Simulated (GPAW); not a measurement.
# SnS2 (2H monolayer): G0W0 with GPAW, start to end

How does a plane-wave GW calculation on SnS2 (2H monolayer) run from the first input to the gap?

Main program and level: GPAW 26.7.0; PBE and many-body steps on it, plane waves.

## (1) The structure

The cell holds 3 atoms: 1 Sn and 2 S. Its edges and angles: a = 3.240 Å, b = 3.240 Å, c = 14.200 Å, α = 90.0°, β = 90.0°, γ = 120.0°. Vacuum lies along c.

Structure file:

```
Sn S
1.0
     3.23989    0.00000    0.00000
    -1.61994    2.80583    0.00000
     0.00000    0.00000   14.20000
Sn S
1 2
Cartesian
  0.0000 1.8706 7.1000
  1.6199 0.9353 8.6817
  1.6199 0.9353 5.5183
```

The start is a generated structure, not a measured one.

## (2) Relaxation

This step: GPAW 26.7.0; DFT, PBE, plane waves, PAW.

A relaxation at this level of theory: leftover forces would pass straight into the levels.

The input, run.py:

```python
import json
import numpy as np
from gpaw.mpi import world
from ase import Atoms
from ase.constraints import FixSymmetry
from ase.filters import FrechetCellFilter
from ase.optimize import BFGS
from gpaw import GPAW, PW, FermiDirac

atoms = Atoms(['Sn', 'S', 'S'],
    cell=[[3.2398893800, 0.0000000000, 0.0000000000],
      [-1.6199446900, 2.8058265085, 0.0000000000],
      [0.0000000000, 0.0000000000, 14.2000000000]],
    scaled_positions=[[0.3333333333, 0.6666666667, 0.5000000000],
      [0.6666666667, 0.3333333333, 0.6113857944],
      [0.6666666667, 0.3333333333, 0.3886142056]],
    pbc=(True, True, False))
atoms.set_constraint(FixSymmetry(atoms))
atoms.calc = GPAW(mode=PW(550),
    xc='PBE',
    kpts={'size': (9, 9, 1), 'gamma': True},
    occupations=FermiDirac(0.02),
    convergence={'density': 1e-5},
    txt='relax.txt')
steps = []
opt = BFGS(FrechetCellFilter(atoms, mask=[1, 1, 0, 0, 0, 1]), logfile='bfgs.log')
opt.attach(lambda: steps.append([atoms.get_potential_energy(), atoms.cell[:], atoms.positions.copy(), atoms.get_forces()]))
converged = opt.run(fmax=0.03, steps=50)
res = {'converged': bool(converged), 'steps': steps, 'cell': atoms.cell[:], 'frac': atoms.get_scaled_positions()}

if world.rank == 0:
    with open('result.json', 'w') as f:
        json.dump(res, f, default=lambda x: x.tolist())
```

Command:

```bash
$ mpirun -n 4 gpaw python run.py
```

Numbers of over 12 decimals in the logs are rounded to 6 here.

What it wrote:

```text
Step     Time          Energy          fmax
BFGS:    0       -11.328080        3.977728
BFGS:    1       -11.792251        3.026197
BFGS:    2       -12.440686        0.916959
[...]
BFGS:    7       -12.555841        0.032114
BFGS:    8       -12.555816        0.003703
```

Wall time 43 s (4 MPI ranks of Arm Neoverse V1, shared host); peak memory 0.98 GiB.

The steps of the relaxation:

```csv
step,energy less that of the first step (eV),largest force (eV/Å)
1,0.0000,1.7277
2,-0.4642,0.9342
3,-1.1126,0.4201
4,-1.1814,0.5896
5,-1.2040,0.5393
6,-1.2184,0.3579
7,-1.2265,0.1078
8,-1.2278,0.0043
9,-1.2277,0.0037
```

The atoms that moved most (Å):

```csv
atom,dx,dy,dz,length
S3,0.000,0.000,-0.032,0.032
S2,0.000,0.000,0.032,0.032
```

Final coordinates:

```
Sn S
1.0
     3.60870    0.00000    0.00000
    -1.80435    3.12523    0.00000
     0.00000    0.00000   14.20000
Sn S
1 2
Cartesian
  0.0000 2.0835 7.1000
  1.8043 1.0417 8.7142
  1.8043 1.0417 5.4858
```

## (3) Ground state

The ground-state density comes first.

The input, run.py:

```python
import json
import numpy as np
from gpaw.mpi import world
from ase import Atoms
from gpaw import GPAW, PW, FermiDirac

atoms = Atoms(['Sn', 'S', 'S'],
    cell=[[3.6086997720, 0.0000000000, 0.0000000000],
      [-1.8043498860, 3.1252256772, 0.0000000000],
      [0.0000000000, 0.0000000000, 14.2000000000]],
    scaled_positions=[[0.3333333333, 0.6666666667, 0.5000000000],
      [0.6666666667, 0.3333333333, 0.6136729065],
      [0.6666666667, 0.3333333333, 0.3863270935]],
    pbc=(True, True, False))
calc = GPAW(mode=PW(450),
    xc='PBE',
    kpts={'size': (12, 12, 1), 'gamma': True},
    occupations=FermiDirac(0.001),
    nbands=-7,
    convergence={'density': 1e-6, 'bands': -3},
    maxiter=100,
    txt='gs.txt')
atoms.calc = calc
res = {'energy': atoms.get_potential_energy()}
kpts = calc.get_ibz_k_points()
res['kpts'] = kpts
res['eigenvalues'] = [calc.get_eigenvalues(kpt=k) for k in range(len(kpts))]
res['n_electrons'] = calc.get_number_of_electrons()
calc.write('gs.gpw')

if world.rank == 0:
    with open('result.json', 'w') as f:
        json.dump(res, f, default=lambda x: x.tolist())
```

Command:

```bash
$ mpirun -n 4 gpaw python run.py
```

What it wrote:

```text
__  _  _
 | _ |_)|_||  |
 |__||  | ||/\| - 26.7.0

Input parameters:
  mode=PW(ecut=450.000000),
  convergence={'density': 1e-06, 'bands': -3},
  kpts=MonkhorstPack(size=(12, 12, 1), gamma=True),
  maxiter=100,
  nbands=-7,
  occupations=Occupations(name='fermi-dirac', width=0.001, fixmagmom=False),
  xc=XC(name='PBE')
  [... matrices ...]
Diagonalizing LCAO Hamiltonian
Converting LCAO to pw mode

           S

        Sn

           S

Atoms  # Å, Bohr magnetons
|   | symbol |         x |        y |        z |    initial magnetic moments |
| 0 |     Sn | -0.000000 | 2.083484 | 7.100000 | ( 0.0000,  0.0000,  0.0000) |
| 1 |      S |  1.804350 | 1.041742 | 8.714155 | ( 0.0000,  0.0000,  0.0000) |
| 2 |      S |  1.804350 | 1.041742 | 5.485845 | ( 0.0000,  0.0000,  0.0000) |

Unit cell  # Å
| periodic |         x |        y |         z |   lengths |     angles |
|      yes |  3.608700 | 0.000000 |  0.000000 |  3.608700 |  90.000000 |
|      yes | -1.804350 | 3.125226 |  0.000000 |  3.608700 |  90.000000 |
|       no |  0.000000 | 0.000000 | 14.200000 | 14.200000 | 120.000000 |

Number of symmetries: 12
Symmetry operations  # r_c * U_cc + t_c -> r_c
|    | kind |            matrix            |
|  0 |  σ   |  1, 1, 0,  0,-1, 0,  0, 0, 1 |
|  1 |  C2  |  1, 1, 0,  0,-1, 0,  0, 0,-1 |
|  2 |  E   |  1, 0, 0,  0, 1, 0,  0, 0, 1 |
|  3 |  σ   |  1, 0, 0,  0, 1, 0,  0, 0,-1 |
|  4 |  C3  |  0, 1, 0, -1,-1, 0,  0, 0, 1 |
|  5 |  S3  |  0, 1, 0, -1,-1, 0,  0, 0,-1 |
|  6 |  σ   |  0,-1, 0, -1, 0, 0,  0, 0, 1 |
|  7 |  C2  |  0,-1, 0, -1, 0, 0,  0, 0,-1 |
|  8 |  σ   | -1, 0, 0,  1, 1, 0,  0, 0, 1 |
|  9 |  C2  | -1, 0, 0,  1, 1, 0,  0, 0,-1 |
| 10 |  C3  | -1,-1, 0,  1, 0, 0,  0, 0, 1 |
| 11 |  S3  | -1,-1, 0,  1, 0, 0,  0, 0,-1 |

BZ-sampling:
  Number of BZ points: 144
  Number of IBZ points: 19

  Monkhorst-Pack size: [12, 12, 1]
  Monkhorst-Pack shift: [0.041667, 0.041667, 0.0]

K-points  # in reciprocal-cell coordinates
|     |                                coordinates |     weight |
|   0 | ( -0.00000000,  -0.00000000,   0.00000000) | 0.00694444 |
|   1 | (  0.08333333,  -0.00000000,   0.00000000) | 0.04166667 |
|   2 | (  0.16666667,  -0.08333333,   0.00000000) | 0.04166667 |
|   3 | (  0.16666667,  -0.00000000,   0.00000000) | 0.04166667 |
|   4 | (  0.25000000,  -0.08333333,   0.00000000) | 0.08333333 |
|   5 | (  0.25000000,  -0.00000000,   0.00000000) | 0.04166667 |
|   6 | (  0.33333333,  -0.16666667,   0.00000000) | 0.04166667 |
|   7 | (  0.33333333,  -0.08333333,   0.00000000) | 0.08333333 |
|   8 | (  0.33333333,  -0.00000000,   0.00000000) | 0.04166667 |
|   9 | (  0.33333333,   0.33333333,   0.00000000) | 0.01388889 |
| ... |                                            |            |
|  18 | (  0.50000000,   0.50000000,   0.00000000) | 0.02083333 |

Plane wave coefficients: 3517
Cutoff: 450.000000 eV

Spin-components: 1 (collinear spins)
Bands:           20
Projectors:      16
Spin-degeneracy: 2
Datatype:        complex128

  Storage: CPU
  Wave functions: 21_383_360 bytes (5_345_840 per core)
  Projectors: 24_590_864 bytes (6_147_716 per core)
  [... matrices ...]
Parallelization:
  kpt:    4
  domain: 1
  band:   1

Density:
  Valence electrons: 26.0
  Components: 1
  Grid points: [18 18 70]
  Charge: 0.0  # |e|

Potential:
  Grid points: [18 18 70]

species:
  Sn:
    name:    Tin
    Z:       50.0
    valence: 14
    core:    36
    charge:  0.0  # [|e|]
    compensation charges:
      type: gauss
      rc: 0.38  # [Å]
      lmax: 2
    cutoffs:
      filter: 2.23  # [Å]
      core: 2.35  # [Å]
    projectors
    | kind |    occ | energy [eV] | rcut [Å] |
    |   5s |  2.000 |     -10.538 |    1.201 |
    |   5p |  2.000 |      -3.696 |    1.270 |
    |   4d | 10.000 |     -25.845 |    1.185 |
    |    s |        |      16.674 |    1.201 |
    |    p |        |      23.515 |    1.270 |
    |    d |        |       1.367 |    1.185 |

    Using partial waves for Sn as LCAO basis

  S:
    name:    Sulfur
    Z:       16.0
    valence: 6
    core:    10
    charge:  0.0  # [|e|]
    compensation charges:
      type: gauss
      rc: 0.24  # [Å]
      lmax: 2
    cutoffs:
      filter: 1.77  # [Å]
      core: 1.66  # [Å]
    projectors
    | kind |    occ | energy [eV] | rcut [Å] |
    |   3s |  2.000 |     -17.254 |    0.974 |
    |   3p |  4.000 |      -7.008 |    0.979 |
    |    s |        |       9.957 |    0.974 |
    |    p |        |      20.203 |    0.979 |
    |    d |        |       0.000 |    0.900 |

    Using partial waves for S as LCAO basis

Reference energy: -189725.933102  # eV

eigensolver:
  PPCG
  Converge bands: -3
  niter=2

density mixing:
  MSR1-Mixer
  Pratt-step length: 0.05
  Maximum mixing coefficient: 0.75
  Old densities: 10
  SVD Regularization: 0.005
  Good broyden scale: 1.0
  Trust region scale: 1.0
  Backstep threshold: 4.0
  History deletion threshold: 6.0
  Fourier metric: weight=20.0, sigma=0.015

occupation numbers:
  Fermi-Dirac:
    width: 0.0010  # eV

poisson solver:
  ecut: 3600.000000  # eV

xc functional:
  name: PBE with 2 nearest neighbor stencil

Initialization done in: 0.895 s

convergence criteria:
- Maximum integral of absolute [dens]ity change: 1e-06 electrons / valence electron
- Maximum [total energy] change in last 3 cyles: 0.0005 eV / valence electron
- Maximum integral of absolute [eigenst]ate change: 4e-08 eV^2 / valence electron
maximum number of iterations: 100

SCF iterations
|iter     |     time |      energy | eigst |  dens |
|iter:   1|  |  -13.087999 | +0.82 |       |
|iter:   2|  |  -12.961379 | -0.67 | -1.12 |
|iter:   3|  |  -12.532759 | -1.21 | -1.17 |
|iter:   4|  |  -12.507010 | -1.87 | -1.60 |
|iter:   5|  |  -12.507405 | -3.32 | -1.96 |
|iter:   6|  |  -12.506913c| -3.47 | -2.39 |
|iter:   7|  |  -12.506924c| -5.00 | -3.26 |
|iter:   8|  |  -12.506927c| -5.92 | -3.78 |
|iter:   9|  |  -12.506928c| -6.80 | -4.54 |
|iter:  10|  |  -12.506928c| -7.55c| -5.16 |
|iter:  11|  |  -12.506928c| -7.95c| -5.66 |
|iter:  12|  |  -12.506928c| -8.37c| -6.20c|

Converged in 12 steps
SCF loop duration: 6.866 s (0.572 s/step)
Energy contributions relative to reference atoms: (reference = -189725.933102)
  [... matrices ...]
Energy contributions:
  Kinetic:          16.580856
  Coulomb:         -15.363912
  Zero:              0.067194
  External:          0.000000
  Xc:              -13.791066
  Entropy:          -0.000000
  Spinorbit:         0.000000
  ----------------------------
  Free energy:     -12.506928
  Extrapolated:    -12.506928

dipole moment: (-0.150629, 0.086969, 0.000011)  # |e|*Ang

Fermi level: -1.075
Eigenvalues  # (at kpt = [-0.000, -0.000, 0.000])
| band index |      eig [eV] | occ [0-2] |
|          0 |       -22.983 |     2.000 |
|        ... |               |           |
|          5 |       -15.293 |     2.000 |
|          6 |       -13.676 |     2.000 |
|          7 |        -7.449 |     2.000 |
|          8 |        -3.001 |     2.000 |
|          9 |        -2.329 |     2.000 |
|         10 |        -2.329 |     2.000 |
|         11 |        -1.559 |     2.000 |
|         12 |        -1.559 |     2.000 |
|         13 |        -0.443 |     0.000 |
|         14 |         3.035 |     0.000 |
|         15 |         3.484 |     0.000 |
|         16 |         3.484 |     0.000 |
|         17 |         4.188 |     0.000 |
|         18 |         5.035 |     0.000 |
|         19 |         6.020 |     0.000 |

Gap: 0.796 eV
Transition (v -> c):
  (s=0, k=0, n=12, [-0.00, -0.00, 0.00]) -> (s=0, k=18, n=13, [0.50, 0.50, 0.00])
Direct/indirect transitions are different
Direct gap: 1.085 eV
Transition at: (s=0, k=18, n=12, [0.50, 0.50, 0.00])
vacuum-level: 4.862  # V
# Writing to gs.gpw (mode='')
  [... matrices ...]
```

The job ended after 9.5 s (4 MPI ranks; peak memory 0.73 GiB; 38 s of CPU time).

Numbers from this step:

- total energy: -12.51 eV
- gap: 0.7961 eV
- k of the valence top: 0, 0, 0
- k of the conduction bottom: 0.5, 0.5, 0
- least direct gap: 1.085 eV

The gap is indirect, with the least direct gap 0.29 eV higher.

## (4) Empty states on the mesh, 9×9×1 mesh, 270 bands

The sums over transitions need many empty states on a uniform mesh; this step solves for them.

The input, run.py:

```python
import json
import numpy as np
from gpaw.mpi import world
from gpaw import GPAW

calc = GPAW('gs.gpw').fixed_density(kpts={'size': (9, 9, 1), 'gamma': True},
    parallel={'domain': 1, 'band': 1},
    txt='nscf.txt')
calc.diagonalize_full_hamiltonian(nbands=270)
calc.write('full.gpw', mode='all')
res = {}
kpts = calc.get_ibz_k_points()
res['kpts'] = kpts
res['eigenvalues'] = [calc.get_eigenvalues(kpt=k) for k in range(len(kpts))]
res['n_electrons'] = calc.get_number_of_electrons()

if world.rank == 0:
    with open('result.json', 'w') as f:
        json.dump(res, f, default=lambda x: x.tolist())
```

Command:

```bash
$ mpirun -n 4 gpaw python run.py
```

What it wrote:

```text
Diagonalizing LCAO Hamiltonian
Converting LCAO to pw mode
convergence criteria:
- Maximum integral of absolute [eigenst]ate change: 4e-08 eV^2 / valence electron
maximum number of iterations: 100

SCF iterations
|iter     |     time |      energy | eigst |  dens |
|iter:   1|  |             | +0.86 |       |
|iter:   2|  |             | -0.69 |       |
|iter:   3|  |             | -1.68 |       |
[...]
|iter:  10|  |             | -6.53 |       |
|iter:  11|  |             | -7.17 |       |
|iter:  12|  |             | -7.69c|       |
SCF steps: 12
  __  _  _
 | _ |_)|_||  |
 |__||  | ||/\| - 26.7.0

Input parameters:
  mode=PW(ecut=450.000000),
  convergence={'density': 1e-06, 'bands': -3},
  gpts=array([18, 18, 70]),
  kpts=MonkhorstPack(size=(9, 9, 1), gamma=True),
  maxiter=100,
  nbands=20,
  occupations=Occupations(name='fermi-dirac', width=0.001, fixmagmom=False),
  parallel={'domain': 1, 'band': 1},
  xc=XC(name='PBE')
Matrix size: 3517x3517
# Writing to full.gpw (mode='all')
  [... matrices ...]

timing:  # [seconds]
  Total: 108.974  # ━━━━━━━━━━━━━━━━━━━━━━━━━━━━━━━━━━━━━━━━━━━━━━━━━━━━━━━━━
```

Wall time 1.9 min (4 MPI ranks); peak memory 4.5 GiB.

This step gave:

```
gap                                                           : 0.8677 eV
k of the valence top                                          : 0, 0, 0
k of the conduction bottom                                    : 0.4444, 0, 0
least direct gap                                              : 1.116 eV
k points computed                                             : 12
lowest point of the top converged band, above the valence top : 75.8846 eV
```

On this mesh the gap is 0.868 eV. The earlier step found 0.796 eV, so this mesh misses an edge.

[end of part 1 of 2]

[Paths, hosts, dates, memory and timing lines, banners, echoed tables and standing remarks are left out of the program output.]

[Logs are printed without paths, hosts, clocks, repeated set-up lines and the standing remarks that a program may print on its own settings, such as how far it seeks lower states.]

[Runs of the session that timed out or met a known fault of the program may be left out.]

[Hosts, paths, dates, database ids (printed as entryN), source tags and the programs' standing remarks are cut or masked in the printed files.]
